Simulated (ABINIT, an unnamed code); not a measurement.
**CdWO4 (P2/c): bands and cutoff in G0W0 with ABINIT**

Aim: raise bands and screening cutoff together for CdWO4 (P2/c) and follow gap and time.

Main program and level: ABINIT 10.8.3; LDA and many-body steps on it, plane waves.

### 1. Starting point

Symmetry: P2/c, No. 13, monoclinic system. The conventional cell has a = 5.040 Å, b = 5.870 Å, c = 5.084 Å, α = 90.00°, β = 91.48°, γ = 90.00°. Cd has 6 O at 2.20 to 2.43 Å nearest. W has 6 O at 1.78 to 2.15 Å nearest. O has 2 W at 1.92 to 2.15 Å and 1 Cd at 2.20 Å nearest. Nearest to O lie 1 W at 1.78 Å and 2 Cd at 2.28 to 2.43 Å. Farther neighbours and most contacts between anions are not listed.

The cell and positions come from the Crystallography Open Database and are kept as given unless a step says otherwise. Spin-orbit coupling is left out unless a step names it.

### 2. Empty states on the mesh, 2×2×2 mesh, 437 bands

This step: ABINIT 10.8.3; DFT, LDA, plane waves, norm-conserving pseudopotentials.

The sums over transitions need many empty states on a uniform mesh; this step solves for them.

Contents of run.abi:

```
acell 3*1.0 Angstrom
rprim 
  5.040000000000 -0.000000000000 -0.000000000000
  -0.000000000000 5.870100000000 -0.000000000000
  -0.130957318200 -0.000000000000 5.082413107100
ntypat 3
znucl 48 74 8
natom 12
typat 1 1 2 2 3 3 3 3 3 3 3 3
xred 
  0.500000000000 0.697290000000 0.250000000000
  0.500000000000 0.302710000000 0.750000000000
  -0.000000000000 0.178550000000 0.250000000000
  -0.000000000000 0.821450000000 0.750000000000
  0.201800000000 0.095500000000 0.950400000000
  0.798200000000 0.095500000000 0.549600000000
  0.798200000000 0.904500000000 0.049600000000
  0.201800000000 0.904500000000 0.450400000000
  0.242000000000 0.370300000000 0.383900000000
  0.758000000000 0.370300000000 0.116100000000
  0.758000000000 0.629700000000 0.616100000000
  0.242000000000 0.629700000000 0.883900000000
pp_dirpath "pseudos"
pseudos "Cd.upf, W.upf, O.upf"
ecut 47
ngkpt 2 2 2
nshiftk 1
shiftk 0 0 0
kptopt 1
chksymbreak 0
iscf -2
irdden 1
istwfk *1
nband 437
nbdbuf 38
tolwfr 1e-09
nstep 60
prtvol 0
indata_prefix "in"
outdata_prefix "out"
tmpdata_prefix "tmp"
```

Command:

```console
$ OMP_NUM_THREADS=1 mpirun -n 16 abinit run.abi > log
```

Numbers of over 12 decimals in the logs are rounded to 6 here.

Log:

```text
.Version 10.8.3 of ABINIT. v10.8.2 released Aug 2026.

 Symmetries : space group P2/c (# 13); Bravais mP (primitive monocl.)
[... echo of the input left out ...]
== DATASET  1 ==================================================================
-   mpi_nproc: 16, omp_nthreads: 1 (-1 if OMP is not activated)
-    --> not optimal distribution: autoparal keyword recommended in input file <--

--- !DatasetInfo
iteration_state: {dtset: 1, }
dimensions: {natom: 12, nkpt: 8, mband: 437, nsppol: 1, nspinor: 1, nspden: 1, mpw: 15656, }
cutoff_energies: {ecut:  47.0, pawecutdg:  -1.0, }
[...]
3.72380    3.72524    3.73980    3.74325    3.76168    3.76316    3.76884    3.77552
   3.77744    3.78173    3.78583    3.79113    3.80199    3.81740    3.82156    3.82964
   3.83297    3.84171    3.85066    3.85207    3.86067
 prteigrs : prtvol=0 or 1, do not print more k-points.

== END DATASET(S) ==============================================================
================================================================================

 -outvars: echo values of variables after computation  --------
            nband         437
             nkpt           8
          spgroup          13
 [... the other variables as echoed above ...]

 Calculation completed.
```

Wall time 23 min (16 MPI ranks of Intel Xeon 6975P-C (Granite Rapids), shared host); peak memory 2.5 GiB; 6.2 h of CPU time.

This step gave:

| Item | Value |
| --- | --- |
| gap | 2.998 eV |
| k of the valence top | 0, 0.5, 0 |
| k of the conduction bottom | 0, 0.5, 0 |
| least direct gap | 2.998 eV |
| k points computed | 8 |
| lowest point of the top converged band, above the valence top | 91.8455 eV |

On this mesh the gap is 2.998 eV.

The density comes from a self-consistent run that is not shown.

### 3. Screening, 2×2×2 mesh, 100 bands, screening to 62.6 eV

The RPA dielectric matrix is built and inverted for each q.

This step: RPA screening on LDA, plane waves, norm-conserving pseudopotentials.

run.abi: that of step 2 with these lines changed.

```diff
@@ -30,10 +30,11 @@
 chksymbreak 0
-iscf -2
-irdden 1
 istwfk *1
-nband 437
-nbdbuf 38
-tolwfr 1e-09
-nstep 60
-prtvol 0
+occopt 1
+irdwfk 1
+optdriver 3
+nband 100
+ecuteps 2.3
+inclvkb 2
+awtr 1
+symchi 1
 indata_prefix "in"
```

Log:

```text
.Version 10.8.3 of ABINIT. v10.8.2 released Aug 2026.

 Symmetries : space group P2/c (# 13); Bravais mP (primitive monocl.)
[... echo of the input left out ...]
== DATASET  1 ==================================================================
-   mpi_nproc: 16, omp_nthreads: 1 (-1 if OMP is not activated)

--- !DatasetInfo
iteration_state: {dtset: 1, }
dimensions: {natom: 12, nkpt: 8, mband: 100, nsppol: 1, nspinor: 1, nspden: 1, mpw: 15656, }
cutoff_energies: {ecut:  47.0, pawecutdg:  -1.0, }
electrons: {nelect:   1.16000000E+02, charge:   0.00000000E+00, occopt:   1.00000000E+00, tsmear:   1.00000000E-02, }

 SCREENING: Calculation of the susceptibility and dielectric matrices

 Based on a program developped by R.W. Godby, V. Olevano, G. Onida, and L. Reining.
 Incorporated in ABINIT by V. Olevano, G.-M. Rignanese, and M. Torrent.
.Using double precision arithmetic ; gwpc =  8

[... cell and pseudopotentials left out ...]
--------------------------------------------------------------------------------

 ==== K-mesh for the wavefunctions ====
 Number of points in the irreducible wedge :     8
[... list of points left out ...]
 Together with  4 symmetry operations and time-reversal symmetry
 yields     8 points in the full Brillouin Zone.

 ==== Q-mesh for the screening function ====
 Number of points in the irreducible wedge :     8
[... list of points left out ...]
 Together with  4 symmetry operations and time-reversal symmetry
 yields     8 points in the full Brillouin Zone.

 setmesh: FFT mesh size selected  =    36x   45x   40
          total number of points  =        64800

 vcoul_init : cutoff-mode = AUXILIARY_FUNCTION
 q-points for optical limit:   1
     1)      0.000010    0.000020    0.000030

- screening: taking advantage of time-reversal symmetry
- Maximum band index for partially occupied states nbvw = 58
- Remaining bands to be divided among processors   nbcw = 42
- Number of bands treated by each node ~2

 Number of electrons calculated from density =  116.0000; Expected =  116.0000
 average of density, n =  0.114318
 r_s =    1.2782
 omega_plasma =   32.6147 [eV]

 calculating chi0 at frequencies [eV] :
  1    0.000000E+00    0.000000E+00
  2    0.000000E+00    3.261469E+01

--------------------------------------------------------------------------------
  q-point number  1        q = ( 0.000000, 0.000000, 0.000000) [r.l.u.]
--------------------------------------------------------------------------------
[... chi0 elements left out ...]
 For q-point:  0.000010 0.000020 0.000030
  dielectric constant =   4.9332
  dielectric constant without local fields =   5.4870

  Average fulfillment of the sum rule on Im[epsilon] for q-point    1 :     23.57  [%]
[... wings left out ...]
  q-point number  2        q = ( 0.500000, 0.000000, 0.000000) [r.l.u.]
--------------------------------------------------------------------------------
[... chi0 elements left out ...]
  Average fulfillment of the sum rule on Im[epsilon] for q-point    2 :     29.60  [%]

 [... 6 further q-points ...]
```

Elapsed: 76 s, on 16 MPI ranks; peak memory 15 GiB.

Numbers from this step:

```
ε∞ with local fields, on this mesh, along the program's q direction : 4.933
the same without local fields                                       : 5.487
plasma frequency                                                    : 32.61 eV
plane waves in the screening matrix                                 : 163
```

Local fields lower ε∞ by 10 %. On a Γ-centred mesh this coarse the value itself is usually too large, while a short band sum pulls it down.

### 4. 100 bands, 62.6 eV

The self-energy is evaluated for the states that the input lists, and the levels follow from it, in one-shot runs by the linearised quasiparticle equation.

This step: G0W0 on LDA, plane waves, norm-conserving pseudopotentials.

run.abi: that of step 3 with these lines changed.

```diff
@@ -33,8 +33,17 @@
 irdwfk 1
-optdriver 3
+optdriver 4
 nband 100
+gwcalctyp 0
+ecutsigx 47
+symsigma 1
+nkptgw 2
+kptgw 
+  0.0000000000 0.5000000000 0.0000000000
+  0.0000000000 0.0000000000 0.0000000000
+bdgw 
+  57 61
+  57 60
 ecuteps 2.3
-inclvkb 2
-awtr 1
-symchi 1
+irdscr 1
+ppmodel 1
 indata_prefix "in"
```

Log:

```text
.Version 10.8.3 of ABINIT. v10.8.2 released Aug 2026.

 Symmetries : space group P2/c (# 13); Bravais mP (primitive monocl.)
[... echo of the input left out ...]
== DATASET  1 ==================================================================
-   mpi_nproc: 16, omp_nthreads: 1 (-1 if OMP is not activated)

--- !DatasetInfo
iteration_state: {dtset: 1, }
dimensions: {natom: 12, nkpt: 8, mband: 100, nsppol: 1, nspinor: 1, nspden: 1, mpw: 15656, }
cutoff_energies: {ecut:  47.0, pawecutdg:  -1.0, }
electrons: {nelect:   1.16000000E+02, charge:   0.00000000E+00, occopt:   1.00000000E+00, tsmear:   1.00000000E-02, }

 SIGMA: Calculation of the GW corrections

 Based on a program developped by R.W. Godby, V. Olevano, G. Onida, and L. Reining.
 Incorporated in ABINIT by V. Olevano, G.-M. Rignanese, and M. Torrent.
.Using double precision arithmetic ; gwpc =  8

[... cell and pseudopotentials left out ...]
--------------------------------------------------------------------------------

 ==== K-mesh for the wavefunctions ====
 Number of points in the irreducible wedge :     8
[... list of points left out ...]
 Together with  4 symmetry operations and time-reversal symmetry
 yields     8 points in the full Brillouin Zone.

 ==== Q-mesh for screening function ====
 Number of points in the irreducible wedge :     8
[... list of points left out ...]
 Together with  4 symmetry operations and time-reversal symmetry
 yields     8 points in the full Brillouin Zone.

 vcoul_init : cutoff-mode = AUXILIARY_FUNCTION
 q-points for optical limit:   1
     1)      0.000010    0.000020    0.000030
 setmesh: FFT mesh size selected  =    60x   72x   60
          total number of points  =       259200

 Number of electrons calculated from density =  116.0000; Expected =  116.0000
 average of density, n =  0.114318
 r_s =    1.2782
 omega_plasma =   32.6147 [eV]

 === KS Band Gaps ===
  >>>> For spin  1
   Minimum direct gap =   2.9976 [eV], located at k-point      :   0.0000  0.5000  0.0000
   Fundamental gap    =   2.9976 [eV], Top of valence bands at :   0.0000  0.5000  0.0000
                                       Bottom of conduction at :   0.0000  0.5000  0.0000
 SIGMA fundamental parameters:
 PLASMON POLE MODEL  1
 number of plane-waves for SigmaX                15641
 number of plane-waves for SigmaC and W            163
 number of plane-waves for wavefunctions         15641
 number of bands                                   100
 number of independent spin polarizations            1
 number of spinorial components                      1
 number of k-points in IBZ                           8
 number of q-points in IBZ                           8
 number of symmetry operations                       4
 number of k-points in BZ                            8
 number of q-points in BZ                            8
 number of frequencies for dSigma/dE                 9
 frequency step for dSigma/dE [eV]                0.25
 number of omega for Sigma on real axis              0
 max omega for Sigma on real axis  [eV]           0.00
 zcut for avoiding poles [eV]                     0.10

 EPSILON^-1 parameters (SCR file):
 dimension of the eps^-1 matrix on file            163
 dimension of the eps^-1 matrix used               163
 number of plane-waves for wavefunctions         15641
 number of bands                                   100
 number of q-points in IBZ                           8
 number of frequencies                               2
 number of real frequencies                          1
 number of imag frequencies                          1

 matrix elements of self-energy operator (all in [eV])

 Perturbative Calculation

--- !SelfEnergy_ee
iteration_state: {dtset: 1, }
kpoint     : [   0.000,    0.500,    0.000, ]
spin       : 1
KS_gap     :    2.998
QP_gap     :    5.288
Delta_QP_KS:    2.291
data: !SigmaeeData |
     Band     E0 <VxcDFT>   SigX SigC(E0)      Z dSigC/dE  Sig(E)    E-E0       E
       57   4.958 -19.439 -24.445   5.092   0.768  -0.301 -19.373   0.066   5.024
       58   5.524 -20.960 -25.788   4.923   0.781  -0.281 -20.885   0.074   5.598
       59   8.521 -17.109 -11.449  -2.787   0.824  -0.214 -14.743   2.365  10.886
       60   9.410 -16.657 -11.695  -2.802   0.818  -0.223 -14.891   1.766  11.176
       61   9.411 -18.189 -11.695  -2.802   0.818  -0.223 -15.171   3.019  12.430

--- !SelfEnergy_ee
iteration_state: {dtset: 1, }
kpoint     : [   0.000,    0.000,    0.000, ]
spin       : 1
KS_gap     :    3.643
QP_gap     :    5.878
Delta_QP_KS:    2.235
data: !SigmaeeData |
     Band     E0 <VxcDFT>   SigX SigC(E0)      Z dSigC/dE  Sig(E)    E-E0       E
       57   5.217 -19.763 -24.770   5.123   0.769  -0.301 -19.674   0.090   5.307
       58   5.262 -20.830 -25.536   4.788   0.783  -0.277 -20.766   0.065   5.326
       59   8.904 -17.169 -11.869  -2.493   0.819  -0.221 -14.869   2.300  11.204
       60   9.354 -18.087 -12.337  -2.725   0.814  -0.229 -15.627   2.460  11.815

== END DATASET(S) ==============================================================
================================================================================

 -outvars: echo values of variables after computation  --------
           etotal      0.0000000000E+00
            nband         100
             nkpt           8
          spgroup          13
 [... the other variables as echoed above ...]

 Calculation completed.
```

The job ended after 8.4 s (16 MPI ranks; peak memory 4.9 GiB; 2.1 min of CPU time).

This step gave:

* G0W0 gap on the points computed: 5.288 eV
* starting gap on the mesh: 2.998 eV
* k of the valence top: 0, 0.5, 0
* k of the conduction bottom: 0, 0.5, 0
* Z at the valence top: 0.781
* Z at the conduction bottom: 0.824
* least direct G0W0 gap on the computed points: 5.288 eV

The gap on the mesh goes from 3.00 eV to 5.29 eV, a correction of +2.29 eV.

### 5. Screening, 2×2×2 mesh, 197 bands, screening to 114.3 eV

This step: RPA screening on LDA, plane waves, norm-conserving pseudopotentials.

run.abi: that of step 4 with these lines changed.

```diff
@@ -33,17 +33,8 @@
 irdwfk 1
-optdriver 4
-nband 100
-gwcalctyp 0
-ecutsigx 47
-symsigma 1
-nkptgw 2
-kptgw 
-  0.0000000000 0.5000000000 0.0000000000
-  0.0000000000 0.0000000000 0.0000000000
-bdgw 
-  57 61
-  57 60
-ecuteps 2.3
-irdscr 1
-ppmodel 1
+optdriver 3
+nband 197
+ecuteps 4.2
+inclvkb 2
+awtr 1
+symchi 1
 indata_prefix "in"
```

Log:

```text
.Version 10.8.3 of ABINIT. v10.8.2 released Aug 2026.

 Symmetries : space group P2/c (# 13); Bravais mP (primitive monocl.)
[... echo of the input left out ...]
== DATASET  1 ==================================================================
-   mpi_nproc: 16, omp_nthreads: 1 (-1 if OMP is not activated)

--- !DatasetInfo
iteration_state: {dtset: 1, }
dimensions: {natom: 12, nkpt: 8, mband: 197, nsppol: 1, nspinor: 1, nspden: 1, mpw: 15656, }
cutoff_energies: {ecut:  47.0, pawecutdg:  -1.0, }
electrons: {nelect:   1.16000000E+02, charge:   0.00000000E+00, occopt:   1.00000000E+00, tsmear:   1.00000000E-02, }

 SCREENING: Calculation of the susceptibility and dielectric matrices

 Based on a program developped by R.W. Godby, V. Olevano, G. Onida, and L. Reining.
 Incorporated in ABINIT by V. Olevano, G.-M. Rignanese, and M. Torrent.
.Using double precision arithmetic ; gwpc =  8

[... cell and pseudopotentials left out ...]
--------------------------------------------------------------------------------

 ==== K-mesh for the wavefunctions ====
 Number of points in the irreducible wedge :     8
[... list of points left out ...]
 Together with  4 symmetry operations and time-reversal symmetry
 yields     8 points in the full Brillouin Zone.

 ==== Q-mesh for the screening function ====
 Number of points in the irreducible wedge :     8
[... list of points left out ...]
 Together with  4 symmetry operations and time-reversal symmetry
 yields     8 points in the full Brillouin Zone.

 setmesh: FFT mesh size selected  =    40x   45x   40
          total number of points  =        72000

 vcoul_init : cutoff-mode = AUXILIARY_FUNCTION
 q-points for optical limit:   1
     1)      0.000010    0.000020    0.000030

- screening: taking advantage of time-reversal symmetry
- Maximum band index for partially occupied states nbvw = 58
- Remaining bands to be divided among processors   nbcw = 139
- Number of bands treated by each node ~8

 Number of electrons calculated from density =  116.0000; Expected =  116.0000
 average of density, n =  0.114318
 r_s =    1.2782
 omega_plasma =   32.6147 [eV]

 calculating chi0 at frequencies [eV] :
  1    0.000000E+00    0.000000E+00
  2    0.000000E+00    3.261469E+01

--------------------------------------------------------------------------------
  q-point number  1        q = ( 0.000000, 0.000000, 0.000000) [r.l.u.]
--------------------------------------------------------------------------------
[... chi0 elements left out ...]
 For q-point:  0.000010 0.000020 0.000030
  dielectric constant =   5.0544
  dielectric constant without local fields =   5.7063

  Average fulfillment of the sum rule on Im[epsilon] for q-point    1 :     50.23  [%]
[... wings left out ...]
  q-point number  2        q = ( 0.500000, 0.000000, 0.000000) [r.l.u.]
--------------------------------------------------------------------------------
[... chi0 elements left out ...]
  Average fulfillment of the sum rule on Im[epsilon] for q-point    2 :     56.02  [%]

 [... 6 further q-points ...]
```

Run time: 3.7 min. Hardware: 16 MPI ranks; peak memory 18 GiB; 59 min of CPU time.

Numbers from this step:

* ε∞ with local fields, on this mesh, along the program's q direction: 5.054
* the same without local fields: 5.706
* plasma frequency: 32.61 eV
* plane waves in the screening matrix: 407

(Part 1 of 2 ends here.)

[Paths, hosts, dates, memory and timing lines, banners, echoed tables and standing remarks are left out of the program output.]

[Logs are printed without paths, hosts, clocks, repeated set-up lines and the standing remarks that a program may print on its own settings, such as how far it seeks lower states.]

[Runs of the session that timed out or met a known fault of the program may be left out.]

[Hosts, paths, dates, database ids (printed as entryN), source tags and the programs' standing remarks are cut or masked in the printed files.]

[G0W0 gaps are taken among the corrected bands and points alone; a level outside them can change the order at an edge.]

[Where the unnamed code stands beside ABINIT at settings called matched, ABINIT's density can come from a denser mesh and the files from another edition; pairs whose starting gaps differed by over 0.03 eV were left out, so agreement reads better than it is.]
